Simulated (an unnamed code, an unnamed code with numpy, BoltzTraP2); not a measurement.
# Ba2SeO (invented, CuAu-ordered zincblende type): Seebeck coefficient, 600 K against p-type doping, fitted and tested on a withheld row

System: Ba2SeO (invented, CuAu-ordered zincblende type), 1 O, 1 Se and 2 Ba in the cell, space group P-4m2. Cell as run: a = 4.679, b = 4.679, c = 6.491 Å, angles 90.0, 90.0, 90.0°, 4 atoms. From the study “Ba2SeO (invented, CuAu-ordered zincblende type): band edges, effective masses and transport”.

Method: DFT PBE, scalar-relativistic, plane waves, PAW (unnamed code). Settings shared by all rows: cutoff 420 eV. At 300 K and 1e18 cm⁻³ the holes give a Lorenz number of 2.16e-8 V²/K², against 1.86e-8 for one parabolic band: non-parabolic or further bands raise it, and so does an edge that the interpolation resolves poorly, so the value is rough. Semilocal functionals usually give gaps that are too small, and light masses that are too light along with them. Spin–orbit coupling is left out, which can shift and split bands of the heavier elements. The structure was built on a prototype and is not known to exist; its stability against other structures was not tested.

Boltzmann transport in rigid bands with a constant relaxation time, without phonon drag. Mean of the diagonal.

Results; the value marked ? is withheld:

```
p-type doping (cm⁻³)  Seebeck coefficient, 600 K (μV/K)
            1.000e17                                  ?
            1.000e18                              786.5
            3.000e18                              691.9
            1.000e19                              588.3
            3.000e19                              494.0
            1.000e20                              391.7
            3.000e20                              300.7
            1.000e21                              206.4
```

Q: What Seebeck coefficient, 600 K should the row at p-type doping = 1.000e17 cm⁻³ hold? Fit a suitable law to the other rows.

**Law.** For a non-degenerate semiconductor the Seebeck coefficient moves by (k/e) ln 10 = 198 μV/K for each decade of carriers, a straight line in log10 n. Only rows with |S| over 200 μV/K (a picked bound, near the onset of degeneracy) and past any maximum of |S| are used. In symbols, S = c0 + c1 log10 n, with Seebeck coefficient, 600 K in μV/K.

**Fit.** Least squares on 7 rows: the means are 19.4901 for log10 n and 494.214 for the value; the sums about the means are Sxx = 7.00091 and Sxy = -1359.74. So c1 = Sxy/Sxx = -194.224 and c0 = 494.214 − c1 × 19.4901 = 4279.66.

```
p-type doping (cm⁻³)  log10 n  computed     fit  computed − fit
            1.000e18       18     786.5  783.63            2.87
            3.000e18   18.477     691.9  690.98            0.92
            1.000e19       19     588.3  589.40           -1.10
            3.000e19   19.477     494.0  496.76           -2.76
            1.000e20       20     391.7  395.18           -3.48
            3.000e20   20.477     300.7  302.54           -1.84
            1.000e21       21     206.4  200.96            5.44
```

The slope is -194 μV/K a decade, 98 % of the non-degenerate 198.

**Prediction.** At p-type doping = 1.000e17 cm⁻³, log10 n = 17, so the law predicts 977.85 μV/K. The computed value is 984.9 μV/K, 7.05 above the prediction (0.7 % of it). The row lies beyond the fitted rows, so this is an extrapolation. The miss is 2.3 times the rms residual of the fit, 3.00.

Wall times in the study that this comes from, which may hold more runs than are used here (unnamed code, PBE, Ba2SeO, 4 atoms, cutoff 420 eV), all on 2 threads of Intel Xeon Platinum 8488C (Sapphire Rapids), shared host:

| run | k-mesh | dense mesh | runs | wall time |
| --- | --- | --- | --- | --- |
| SCF | 4×4×4 | – | 1 | 3.7 s |
| cell relaxation | 4×4×4 | – | 1 | 19 s |
| cell relaxation | 6×6×4 | – | 2 | 31 to 35 s each |
| SCF, dense-mesh levels and bands, from a saved state | 6×6×4 | 12×12×10 | 1 | 22 s |
| SCF and states at listed k-points, from a saved state | 6×6×4 | – | 3 | 4.9 to 18 s each |

[Launcher and loader lines and one remark on files are left out of these logs.]

[Logs are printed without paths, hosts, clocks, repeated set-up lines and the standing remarks that a program may print on its own settings, such as how far it seeks lower states.]

[Hosts, paths, dates, database ids (printed as entryN), source tags and the programs' standing remarks are cut or masked in the printed files.]
